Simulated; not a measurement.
# Lattice and modes of Ga(1−x)Al(x)P (zinc blende start), part 2 of 2

Aim: how do volume, mixing energy and zone-centre response change with x in Ga(1−x)Al(x)P (zinc blende start)?

DFT LDA, scalar-relativistic, plane waves, PAW; PAW set soft_1.

So far, highest mode at the zone centre of this cell (no LO-TO term) (cm⁻¹): step 4 (modes of this member: x = 0) 367. The relaxed cell has a = 5.434 Å (conventional setting).

**7. Modes of this member: x = 1**

The zone-centre modes follow for x = 1, with the response to a field. This cell is a multiple of the primitive cell of the parent lattice, whose zone-edge modes fold onto its centre.

input.yaml

```yaml
crystal:
  lattice:
    - [5.4337515363, 0.0, 0.0]
    - [0.0, 5.4337515363, 0.0]
    - [0.0, 0.0, 5.4337515363]
  atoms:
    - { symbol: Al, position: [0.0, 0.0, 0.0] }
    - { symbol: Al, position: [0.5, 0.5, 0.0] }
    - { symbol: Al, position: [0.5, 0.0, 0.5] }
    - { symbol: Al, position: [0.0, 0.5, 0.5] }
    - { symbol: P, position: [0.25, 0.25, 0.25] }
    - { symbol: P, position: [0.75, 0.75, 0.25] }
    - { symbol: P, position: [0.75, 0.25, 0.75] }
    - { symbol: P, position: [0.25, 0.75, 0.75] }
kpoints:
  mp_grid: { grid: [6, 6, 6] }
hamiltonian:
  xc: lda
  pseudopotentials: { kind: paw, paw: { folder: soft_1 }, xc_functional: pbe }
scf:
  occupations: { method: fixed }
output:
  eigenvalues: true
phonons:
  method: dfpt
  dielectric: true
  rigid_motions: translations
```

On the command line:

```sh
$ dft run input.yaml --threads 4 --pin off --max-ram 16384MiB --backend cpu --events-out ev --progress --plain --runs-dir out
```

Numbers of over 12 decimals in the logs are rounded to 6 here.

Output:

```text
[...]
Crystal: 8 atoms, lattice volume = 160.435 Å³
Basis set: ecut = 420 eV, 3119 PW (Γ), exchange–correlation on 80×80×80 points (8 copies of the dense FFT grid, shifted against one another)
Bands: 24, of which v1, the nominal top of the filled ones, is band 16 counted from 1 (15 counted from 0)
Symmetry: 96 space group operations
k-points: 68 of 216 (irreducible under 2 space group operations, time reversal used)
[...]
optical modes at Γ + LO–TO along q̂ = [1.0000, 0.0000, 0.0000]:
      ω (cm⁻¹)  modes    IR ((D/Å)²/amu)
[...]
optical modes at Γ + LO–TO along q̂ = [0.0000, 1.0000, 0.0000]:
      ω (cm⁻¹)  modes    IR ((D/Å)²/amu)
[...]
optical modes at Γ + LO–TO along q̂ = [0.0000, 0.0000, 1.0000]:
      ω (cm⁻¹)  modes    IR ((D/Å)²/amu)
[...]
412.32      3             0.0000
        413.69      6             0.0000
        440.17      2            62.9745
        493.94      1            31.4872
[key lines of the parts left out:]
SCF converged after 8 iterations
Free energy (F): -4960.165004 eV
Fermi energy:    4.992682 eV
```

Wall time 47 s (4 threads of Arm Neoverse V1, shared host); peak memory 1.3 GiB.

Without the LO-TO term. Patterns of degenerate modes are one choice out of their space. Modes at Γ, with each element's share of the kinetic energy:

```tsv
mode	frequency (cm⁻¹)	Al %	P %
1	0.0	47	53
2	0.0	47	53
3	0.0	47	53
4	137.8	52	48
5	137.8	52	48
6	137.8	52	48
7	137.8	52	48
8	137.8	52	48
9	137.8	52	48
10	353.5	0	100
11	353.5	0	100
12	353.5	0	100
13	412.3	100	0
14	412.3	100	0
15	412.3	100	0
16	413.7	48	52
17	413.7	48	52
18	413.7	48	52
19	413.7	48	52
20	413.7	48	52
21	413.7	48	52
22	440.2	53	47
23	440.2	53	47
24	440.2	53	47
```

Levels of the cell without the LO-TO term. Lines of the infrared spectrum (strongest = 100):

```tsv
position (cm⁻¹)	relative intensity
138	0.0
354	0.0
412	0.0
414	0.0
440	100
```

Without the field, and with the three translations set apart, the lowest mode of the cell is real, 138 cm⁻¹, and the highest lies at 440.2 cm⁻¹.

**8. First relaxation: x = 0.5**

The cell for x = 0.5 and its atoms are relaxed from a typed start.

System of this step: AlGaP2. Symmetry: P-4m2, No. 115, tetragonal system. Conventional cell: a = 3.857 Å, b = 3.857 Å, c = 5.455 Å, α = 90.00°, β = 90.00°, γ = 90.00°. Nearest to Al lie 4 P at 2.36 Å. P has 2 Al at 2.36 Å and 2 Ga at 2.36 Å nearest. Nearest to Ga lie 4 P at 2.36 Å. Farther neighbours are not listed.

input.yaml

```yaml
crystal:
  lattice:
    - [5.455, 0.0, 0.0]
    - [0.0, 5.455, 0.0]
    - [0.0, 0.0, 5.455]
  atoms:
    - { symbol: Al, position: [0.0, 0.0, 0.0] }
    - { symbol: Al, position: [0.5, 0.5, 0.0] }
    - { symbol: P, position: [0.25, 0.25, 0.25] }
    - { symbol: P, position: [0.75, 0.75, 0.25] }
    - { symbol: P, position: [0.75, 0.25, 0.75] }
    - { symbol: P, position: [0.25, 0.75, 0.75] }
    - { symbol: Ga, position: [0.5, 0.0, 0.5] }
    - { symbol: Ga, position: [0.0, 0.5, 0.5] }
kpoints:
  mp_grid: { grid: [6, 6, 6] }
hamiltonian:
  xc: lda
  pseudopotentials: { kind: paw, paw: { folder: soft_1 }, xc_functional: pbe }
scf:
  occupations: { method: gaussian, width: 0.02 }
output:
  forces: true
  stress: true
  eigenvalues: true
relax:
  adjacent_minimum: "off"
  f_tol: 0.004
  max_steps: 80
  cell: { stress_tol: 0.04 }
```

Output:

```text
[...]
Crystal: 8 atoms, lattice volume = 162.325 Å³
Basis set: ecut = 420 eV, 3191 PW (Γ)
Bands: 34, of which v1, the nominal top of the filled ones, is band 26 counted from 1 (25 counted from 0)
Symmetry: 16 space group operations
[...]
k-points: 40 of 216 (time reversal used)
[...]
- [5.414388, 0.0, 0]
    - [0, 5.414388, 0]
    - [0, 0, 5.412288]
  atoms:
    - { symbol: Al, position: [0, 0, 0] }
    - { symbol: Al, position: [0.5, 0.5, 0] }
    - { symbol: P, position: [0.25, 0.25, 0.250773] }
    - { symbol: P, position: [0.750000, 0.750000, 0.250773] }
    - { symbol: P, position: [0.750000, 0.25, 0.749227] }
    - { symbol: P, position: [0.25, 0.750000, 0.749227] }
    - { symbol: Ga, position: [0.5, 0, 0.500000] }
    - { symbol: Ga, position: [0, 0.5, 0.500000] }
[key lines of the parts left out:]
SCF converged after 6 iterations
Free energy (F): -11347.592629 eV
Fermi energy:    6.804605 eV
P = ⅓ Tr σ = 0.0178 GPa (0.178 kbar)
```

Wall time 27 s (4 threads); peak memory 0.53 GiB.

Step by step:

```tsv
step	energy less that of the first step (eV)	largest force component (eV/Å)	pressure (GPa)	volume (Å³)
1	0.0000	0.0537	-1.93	162.32
2	-0.0217	0.0131	-0.49	159.57
3	-0.0232	0.0005	0.02	158.66
4*	-0.0228	0.0006	0.02	158.66
```

Relaxation steps marked * repeat the geometry before them on a plane-wave basis chosen anew for their cell, so energy and pressure can jump there.

Forces are held to the 16 operations that the run works with; a distortion that breaks them can't arise in this run.

```tsv
cell as run	before	after	change
a (Å)	5.455	5.414	-0.7 %
b (Å)	5.455	5.414	-0.7 %
c (Å)	5.455	5.412	-0.8 %
volume (Å³/atom)	20.29	19.83	-2.3 %
```

The relaxation ends at 19.83 Å³/atom.

**9. A member of the series: x = 0.5**

The relaxation for x = 0.5 is finished with tight tolerances.

input.yaml, the sections that differ from step 8:

```yaml
crystal:
  lattice:
    - [5.4143878216, 0.0, 0.0]
    - [0.0, 5.4143878216, 0.0]
    - [0.0, 0.0, 5.4122881637]
  atoms:
    - { symbol: Al, position: [0.0, 0.0, 0.0] }
    - { symbol: Al, position: [0.5, 0.5, 0.0] }
    - { symbol: P, position: [0.25, 0.25, 0.2507731706] }
    - { symbol: P, position: [0.75, 0.75, 0.2507731706] }
    - { symbol: P, position: [0.75, 0.25, 0.7492268294] }
    - { symbol: P, position: [0.25, 0.75, 0.7492268294] }
    - { symbol: Ga, position: [0.5, 0.0, 0.5] }
    - { symbol: Ga, position: [0.0, 0.5, 0.5] }
scf:
  occupations: { method: fixed }
relax:
  adjacent_minimum: "off"
  f_tol: 0.001
  max_steps: 60
  cell: { stress_tol: 0.01 }
# kpoints, hamiltonian, output: as in step 8
```

Output:

```text
[...]
Crystal: 8 atoms, lattice volume = 158.664 Å³
Basis set: ecut = 420 eV, 3071 PW (Γ)
Bands: 34, of which v1, the nominal top of the filled ones, is band 26 counted from 1 (25 counted from 0)
Symmetry: 16 space group operations
[...]
k-points: 40 of 216 (time reversal used)
[...]
- [5.415054, 0, 0]
    - [0, 5.415054, 0]
    - [0, 0, 5.411755]
  atoms:
    - { symbol: Al, position: [0, 0, 0] }
    - { symbol: Al, position: [0.5, 0.5, 0.0] }
    - { symbol: P, position: [0.25, 0.25, 0.250780] }
    - { symbol: P, position: [0.750000, 0.750000, 0.250780] }
    - { symbol: P, position: [0.750000, 0.25, 0.749220] }
    - { symbol: P, position: [0.25, 0.750000, 0.749220] }
    - { symbol: Ga, position: [0.5, 0, 0.500000] }
    - { symbol: Ga, position: [0, 0.5, 0.500000] }
[key lines of the parts left out:]
SCF converged after 7 iterations
Free energy (F): -11347.592630 eV
Fermi energy:    6.090710 eV
P = ⅓ Tr σ = 0.0044 GPa (0.044 kbar)
```

It took 21 s on 4 threads; peak memory 0.52 GiB; 82 s of CPU time.

Little changed from the start: no atom moved by 0.005 Å and no cell edge by 0.1 %.

The largest force component left is 0.23 meV/Å.

**10. Zone-centre modes of the member: x = 0.5**

The zone-centre modes follow for x = 0.5, with the response to a field. This cell is a multiple of the primitive cell of the parent lattice, whose zone-edge modes fold onto its centre.

input.yaml, the sections that differ from step 9:

```yaml
crystal:
  lattice:
    - [5.4150536933, 0.0, 0.0]
    - [0.0, 5.4150536933, 0.0]
    - [0.0, 0.0, 5.4117551782]
  atoms:
    - { symbol: Al, position: [0.0, 0.0, 0.0] }
    - { symbol: Al, position: [0.5, 0.5, 0.0] }
    - { symbol: P, position: [0.25, 0.25, 0.2507796933] }
    - { symbol: P, position: [0.75, 0.75, 0.2507796933] }
    - { symbol: P, position: [0.75, 0.25, 0.7492203067] }
    - { symbol: P, position: [0.25, 0.75, 0.7492203067] }
    - { symbol: Ga, position: [0.5, 0.0, 0.5] }
    - { symbol: Ga, position: [0.0, 0.5, 0.5] }
output:
  eigenvalues: true
phonons:
  method: dfpt
  dielectric: true
  rigid_motions: translations
# kpoints, hamiltonian, scf: as in step 9
# relax: removed
```

Output:

```text
[...]
Crystal: 8 atoms, lattice volume = 158.688 Å³
Basis set: ecut = 420 eV, 3071 PW (Γ), exchange–correlation on 80×80×80 points (8 copies of the dense FFT grid, shifted against one another)
Bands: 34, of which v1, the nominal top of the filled ones, is band 26 counted from 1 (25 counted from 0)
Symmetry: 16 space group operations
k-points: 112 of 216 (irreducible under 1 space group operation, time reversal used)
[...]
ω (cm⁻¹)  modes    IR ((D/Å)²/amu)
[...]
optical modes at Γ + LO–TO along q̂ = [0.0000, 1.0000, 0.0000]:
      ω (cm⁻¹)  modes    IR ((D/Å)²/amu)
[...]
optical modes at Γ + LO–TO along q̂ = [0.0000, 0.0000, 1.0000]:
      ω (cm⁻¹)  modes    IR ((D/Å)²/amu)
[...]
422.40      2             0.0000
        424.45      1             0.0000
        440.50      2            32.5853
        472.53      1            23.9543
[key lines of the parts left out:]
SCF converged after 11 iterations
Free energy (F): -11347.592632 eV
Fermi energy:    6.090711 eV
```

Elapsed: 3.5 min, on 4 threads; peak memory 2.7 GiB; 13 min of CPU time.

Without the LO-TO term. Patterns of degenerate modes are one choice out of their space. Modes at Γ, with each element's share of the kinetic energy:

```tsv
mode	frequency (cm⁻¹)	Al %	P %	Ga %
1	0.0	17	39	44
2	0.0	17	39	44
3	0.0	17	39	44
4	96.7	0	21	79
5	114.4	16	28	56
6	114.4	16	28	56
7	119.4	32	37	31
8	119.4	32	37	31
9	143.6	53	47	0
10	299.7	19	25	56
11	303.5	21	35	44
12	303.5	21	35	44
13	350.6	0	79	21
14	352.3	0	75	25
15	352.3	0	75	25
16	352.6	0	100	0
17	360.3	0	100	0
18	365.1	0	100	0
19	422.4	63	37	0
20	422.4	63	37	0
21	424.4	47	53	0
22	436.1	64	36	0
23	440.5	51	49	0
24	440.5	51	49	0
```

Displacements in mode 4 (96.7 cm⁻¹), the largest set to 1:
```
Al1  0.00  0.00  0.00
Al2  0.00  0.00  0.00
P3  -0.39  0.39  0.00
P4   0.39 -0.39  0.00
P5  -0.39 -0.39  0.00
P6   0.39  0.39  0.00
Ga7  0.00  0.00 -1.00
Ga8  0.00  0.00  1.00
```

Displacements in mode 5 (114.4 cm⁻¹), the largest set to 1:
```
Al1 -0.02  0.87  0.00
Al2  0.02 -0.87  0.00
P3   0.00  0.00  0.73
P4   0.00  0.00 -0.73
P5   0.00  0.00 -0.77
P6   0.00  0.00  0.77
Ga7 -0.02 -1.00  0.00
Ga8  0.02  1.00  0.00
```

Levels of the cell without the LO-TO term. Lines of the infrared spectrum (strongest = 100):

```tsv
position (cm⁻¹)	relative intensity
97	0.0
114	0.0
119	0.2
144	0.0
300	10
304	0.0
351	0.0
352	48
353	0.0
360	0.0
365	0.0
422	0.0
424	0.0
436	69
440	100
```

Without the field, and with the three translations set apart, the lowest mode of the cell is real, 96.7 cm⁻¹, and the highest lies at 440.5 cm⁻¹.

The log warns of the k mesh: “the force constants stand on the 6×6×6 k-mesh, whose period is 11.96 times the interband length at k = (0.0000, 0.0000, 0.0000), direct gap 1.425 eV, under 14: take them and everything formed from them as unconverged”. So the frequencies of this run count as unconverged too.

**11. The series together**

The members are set side by side, also those not shown above.

One ordering for each x; the mixing energy is counted from the straight line between the two end members. Cells along the composition range:

```tsv
x	space group	mixing energy (meV/atom)	volume (Å³/atom)	first cell vector (Å)	third cell vector (Å)	gap on mesh (eV)
0	F-43m	0	19.59	5.391	5.391	1.387
0.25	P-43m	3.34	19.71	5.403	5.403	1.435
0.5	P-4m2	4.42	19.84	5.415	5.412	1.425
1	F-43m	0	20.05	5.434	5.434	1.419
```

Levels at the zone centre of the cell, translations apart; modes folded in from the zone edge are among them, so a column need not follow one mode; no LO-TO term but where the field is named. Zone-centre values along the composition range:

```tsv
x	lowest level (cm⁻¹)	highest level (cm⁻¹)	IR-weighted mean mode (cm⁻¹)	ε∞	ε0	ε0 across the axis, mean	largest Born charge in size, a third of the trace (e)	top mode with the field, highest of q along x, y and z (cm⁻¹)
0	101.5	367.1	365	10.64	12.49	12.49	2.049	395.3
0.25	99.05	437.4	393.3	10.05	11.99	11.99	2.109	455.8
0.5	96.65	440.5	414.1	9.48	11.57	11.49	2.155	472.5
1	137.8	440.2	440.2	8.334	10.49	10.49	2.218	493.9
```

**12. What came out**

```json
{
 "members": "4",
 "highest level (no LO-TO term), x = 0": "367.1 cm⁻¹",
 "highest level (no LO-TO term), x = 1": "440.2 cm⁻¹"
}
```

In words: The volume departs from the straight line between the end members by at most +0.07 %, at x = 0.5. The mixing energy is largest in size at x = 0.5, +4.4 meV/atom, so these ordered cells lie above the separated end members at zero temperature. The steps in x are uneven, as some compositions were not run. The gap on the mesh runs between 1.39 and 1.44 eV, at a semilocal level and read in the zone of the supercell. A cell of 8 atoms repeats one ordering, while a real alloy is disordered, so its lines broaden and gaps and mixing energies differ. With the field response the log warns that the k mesh is coarse for the force constants too, so the frequencies are to be taken as unconverged. These are harmonic frequencies at zero temperature: anharmonic shifts, linewidths and thermal expansion are left out. The PAW files were made for PBE; the program adapts parts of them to the functional of the run, but their partial waves stay those of PBE, an approximation that was not tested in this session.

[Logs are printed without paths, hosts, clocks, repeated set-up lines and the standing remarks that a program may print on its own settings, such as how far it seeks lower states.]

[Hosts, paths, dates, database ids (printed as entryN), source tags and the programs' standing remarks are cut or masked in the printed files.]
